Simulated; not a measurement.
Entries from a set of simulations; values are calculated unless marked as measured.

## Random rock-salt alloy of NbC and TiC (64 atoms): cost and accuracy of settings

The cell holds 64 atoms: 24 Ti, 32 C and 8 Nb. Its edges and angles: a = 8.727 Å, b = 8.727 Å, c = 8.727 Å, α = 90.0°, β = 90.0°, γ = 90.0°. It derives from NbC (rock-salt) and TiC, repeated 2×2×2. rock-salt NbC, 2 x 2 x 2 conventional cells, 24 of 32 Nb sites given to Ti at random (x = 0.750), lattice by Vegard's rule (a = 4.364 A); not relaxed, displaced by a Gaussian of 0.02 A.

| Quantity | Value |
| --- | --- |
| method | Kohn-Sham DFT, PBE, PAW (set soft_2), plane waves (and 3 further levels or steps) |
| program | unnamed code |
| settings of one run | cutoff 420 eV, 2×2×2 k-mesh, Fermi-Dirac occupations, smearing width 0.05 eV |
| cost | 5 runs, 9.7 min in all on 4 threads of Arm Neoverse V2, shared host (the runs of this entry) |
| notes | At 64 atoms the run with support functions medium takes roughly 3.1 times the time of plane waves (whose run also made extra analyses, so the like-for-like ratio is larger), in 10 SCF cycles against 8. The geometry was built by rule, was displaced at random and isn’t relaxed at this level: its force components are 0.38 eV/Å r.m.s. The host structure and its lattice constant were typed by rule, without a check against the phase diagram. |
| free energy per atom | -1632.6561 eV/atom |
| density | 5.687 g/cm³ |
| pressure | 2.705 GPa |
| r.m.s. force component | 0.3827 eV/Å |
| wall time of the 5 DFT runs | 9.7 min |

No finished run tests a higher cutoff or a denser k-mesh on its own, so convergence there is open, and in a cell without a clear gap sampling can be the largest error. Of the numerical variants, support functions medium (0.092 %) stays within 1 % of the reference; cutoff 250 eV (21 %) lies over 1 %. Among the changes of functional, dispersion, potentials or spin set against this reference, functional BLYP moves the forces most, by 24 meV/Å r.m.s. (6.4 %).

[Hosts, paths, dates, database ids (printed as entryN), source tags and the programs' standing remarks are cut or masked in the printed files.]
